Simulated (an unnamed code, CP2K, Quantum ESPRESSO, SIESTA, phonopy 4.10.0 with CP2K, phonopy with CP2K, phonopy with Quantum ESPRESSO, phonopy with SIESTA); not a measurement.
# LiY (Pm-3m): zone-centre modes from displaced atoms, part 2 of 2

Aim: the zone-centre modes of LiY (Pm-3m) from the forces on displaced atoms, in more than one program.

Quantum ESPRESSO 7.5; DFT LDA, plane waves, GBRV ultrasoft pseudopotentials (first level; the others are named where they enter).

So far, highest optical zone-centre mode (no LO-TO term) (cm⁻¹): step 5 (from forces to phonons, Quantum ESPRESSO LDA (own cell)) 337; step 8 (force constants by phonopy, SIESTA LDA TZP (own cell)) 340; step 11 (force constants by phonopy, SIESTA LDA SZP) 344.

The structure was built from a prototype and need not be the compound's stable phase.

## (13) Forces on displaced atoms, CP2K GFN1-xTB

Extended tight binding keeps a minimal basis and fitted matrix elements, to save cost against DFT; its parameters were fitted to molecules.

This step: GFN1-xTB tight binding, periodic (CP2K 2026.2).

The input, forces.py:

```python
import os
import numpy as np
from ase.io import read, write
from ase.calculators.cp2k import CP2K
from glob import glob

INP = '''&FORCE_EVAL
 &DFT
  &QS
   METHOD xTB
   EPS_DEFAULT 1E-12
   &XTB
    GFN_TYPE 1
    DO_EWALD T
    CHECK_ATOMIC_CHARGES F
   &END
  &END
  &POISSON
   &EWALD
    EWALD_TYPE SPME
    ALPHA 1.0
    GMAX 75
   &END
  &END
  &KPOINTS
   SCHEME MONKHORST-PACK 12 12 12
   GAMMA_CENTERED T
  &END
  &SCF
   EPS_SCF 1E-6
   SCF_GUESS ATOMIC
   ADDED_MOS 8
   &DIAGONALIZATION
   &END
   &MIXING
    METHOD BROYDEN_MIXING
    ALPHA 0.2
    NBUFFER 10
   &END
   &SMEAR
    METHOD FERMI_DIRAC
    ELECTRONIC_TEMPERATURE 1160
   &END
  &END
 &END
&END'''

def calculator(label):
    return CP2K(command='mpirun -n 2 cp2k.psmp -s', label=label, xc=None, basis_set=None, basis_set_file=None, potential_file=None,
                pseudo_potential=None, cutoff=None, max_scf=200, poisson_solver=None, stress_tensor=False, print_level='MEDIUM', inp=INP)

forces = []
for name in sorted(glob('POSCAR-*')):
    atoms = read(name, format='vasp')
    atoms.calc = calculator(name.replace('POSCAR', 'disp'))
    forces.append(atoms.get_forces())
    print(name, 'energy', round(atoms.get_potential_energy(), 6), 'eV  largest force', round(float(abs(forces[-1]).max()), 5), 'eV/A', flush=True)
    atoms.calc.close()
np.save('forces.npy', np.array(forces))
```

The input, POSCAR:

```
Y  Li
 1.0000000000000000
     3.6244879999999999    0.0000000000000000    0.0000000000000000
     0.0000000000000000    3.6244879999999999    0.0000000000000000
     0.0000000000000000    0.0000000000000000    3.6244879999999999
 Y   Li 
   1   1
Direct
  0.4999999999999999  0.4999999999999999  0.4999999999999999
  0.0000000000000000  0.0000000000000000  0.0000000000000000
```

The input, displace.py:

```python
import phonopy
from phonopy.interface.calculator import read_crystal_structure, write_supercells_with_displacements

cell, info = read_crystal_structure('POSCAR', interface_mode='vasp')
ph = phonopy.Phonopy(cell, supercell_matrix=[1, 1, 1], primitive_matrix='P')
ph.generate_displacements(distance=0.03)
write_supercells_with_displacements('vasp', ph.supercell, ph.supercells_with_displacements)
ph.save('phonopy_disp.yaml')
print(len(ph.supercells_with_displacements), 'displaced supercells of', len(ph.supercell), 'atoms')
```

Started as:

```console
> python displace.py
> python forces.py
```

Worked out from the results:

* net force left over, by displaced cell: 0, 0 eV/Å

The largest force component is 0.026 eV/Å.

## (14) From forces to phonons, CP2K GFN1-xTB

The input, phonons.py:

```python
import numpy as np
import phonopy

ph = phonopy.load('phonopy_disp.yaml', produce_fc=False, is_nac=False)
f = np.load('forces.npy')
ph.forces = f - f.mean(axis=1, keepdims=True)
ph.produce_force_constants()
ph.symmetrize_force_constants()
ph.run_qpoints([[0, 0, 0]])
print('THz', np.round(ph.qpoints.frequencies[0], 3))
ph.set_irreps([0, 0, 0], degeneracy_tolerance=0.05)
ph.show_irreps()
```

Started as:

```console
> python phonons.py
```

Worked out from the results:

```yaml
highest_optical_zone_centre_mode_no_lo_to_term: 190.4 cm⁻¹
lowest_optical_zone_centre_mode: 190.4 cm⁻¹
```

No LO-TO term; unit eigenvectors of the mass-weighted matrix. The modes at Γ (shares of kinetic energy by element, %):

| mode | frequency (cm⁻¹) | symmetry | Y % | Li % |
| --- | --- | --- | --- | --- |
| 1 | 0.0 | T1u | 93 | 7 |
| 2 | 0.0 | T1u | 93 | 7 |
| 3 | 0.0 | T1u | 93 | 7 |
| 4 | 190.4 | T1u | 7 | 93 |
| 5 | 190.4 | T1u | 7 | 93 |
| 6 | 190.4 | T1u | 7 | 93 |

The highest optical mode goes from 337 cm⁻¹ in the first level to 190 cm⁻¹ in the same cell, which was relaxed with LDA and not with GFN1-xTB.

## (15) The two compared: Quantum ESPRESSO LDA GBRV ultrasoft 45 (own cell) and CP2K GFN1-xTB

Numbers from this step:

- root-mean-square difference: 146.2 cm⁻¹
- largest difference: 146.2 cm⁻¹

Optical modes, paired by symmetry label. Frequencies side by side, by row:

| q (reciprocal lattice) | mode | Quantum ESPRESSO LDA GBRV ultrasoft 45 (own cell) (cm⁻¹) | CP2K GFN1-xTB (cm⁻¹) |
| --- | --- | --- | --- |
| 0 0 0 | 4 | 336.6 | 190.4 |
| 0 0 0 | 5 | 336.6 | 190.4 |
| 0 0 0 | 6 | 336.6 | 190.4 |

The largest difference on the solved modes is 146.2 cm⁻¹, 43 % of the first level's highest frequency, on a mode that goes from 337 to 190 cm⁻¹.

## (16) All levels side by side

Results are set side by side.

Optical modes at the zone centre, no LO-TO term. Levels:

| level | volume (Å³/atom) | highest (cm⁻¹) | median (cm⁻¹) | lowest optical (cm⁻¹) | imaginary modes |
| --- | --- | --- | --- | --- | --- |
| Quantum ESPRESSO LDA GBRV ultrasoft 45 (own cell) | 23.81 | 336.6 | 336.6 | 336.6 | 0 |
| SIESTA LDA TZP (own cell) | 23.73 | 339.7 | 339.7 | 339.7 | 0 |
| SIESTA LDA SZP | 23.81 | 344.2 | 344.2 | 344.2 | 0 |
| CP2K GFN1-xTB | 23.81 | 190.4 | 190.4 | 190.4 | 0 |

The highest mode spans 190.4 to 344.2 cm⁻¹ over the rows.

## (17) Results

| Property | Result |
| --- | --- |
| space group after relaxation | Pm-3m |
| highest and lowest optical mode, Quantum ESPRESSO LDA GBRV ultrasoft 45 (own cell) | 337 and 337 cm⁻¹ |
| highest and lowest optical mode, SIESTA LDA TZP (own cell) | 340 and 340 cm⁻¹ |
| highest and lowest optical mode, SIESTA LDA SZP | 344 and 344 cm⁻¹ |
| highest and lowest optical mode, CP2K GFN1-xTB | 190 and 190 cm⁻¹ |
| highest optical zone-centre mode (no LO-TO term) (first level) | 336.6 cm⁻¹ |

In words: With Quantum ESPRESSO LDA the optical modes of LiY at the zone centre lie at 337 cm⁻¹, so it is stable at Γ. In the first level's cell, SIESTA LDA SZP misses Quantum ESPRESSO LDA GBRV ultrasoft 45 by 2.2 %, and CP2K GFN1-xTB, the farthest, misses it by 43 % of its highest frequency (root mean square). Each in its own relaxed cell, SIESTA LDA TZP misses Quantum ESPRESSO LDA GBRV ultrasoft 45 by 0.91 % of its highest frequency (root mean square). Of the further levels SIESTA LDA TZP (own cell) and SIESTA LDA SZP stand closest, 1.3 % apart by the same measure. No row of the table has an imaginary mode at the zone centre; other wavevectors were not solved. Fitted and semiempirical models are trusted only near the systems that they were fitted to. These are harmonic frequencies at zero temperature: anharmonic shifts and linewidths and thermal expansion are left out. In a metal the frequencies hang on the k mesh and the smearing, most of all near Kohn anomalies. The unnamed code's run uses PAW files made for PBE under another functional. The structure is a hypothetical one, built on a prototype. The electrons are smeared by 0.0999611 and 0.1 eV in the forces, which acts like an electron temperature; in a metal or semimetal, modes can move by several per cent with it and with the k mesh.

[Host names and launcher messages were left out of these logs when they were recorded.]

[Logs are printed without paths, hosts, clocks, repeated set-up lines and the standing remarks that a program may print on its own settings, such as how far it seeks lower states.]

[Hosts, paths, dates, database ids (printed as entryN), source tags and the programs' standing remarks are cut or masked in the printed files.]
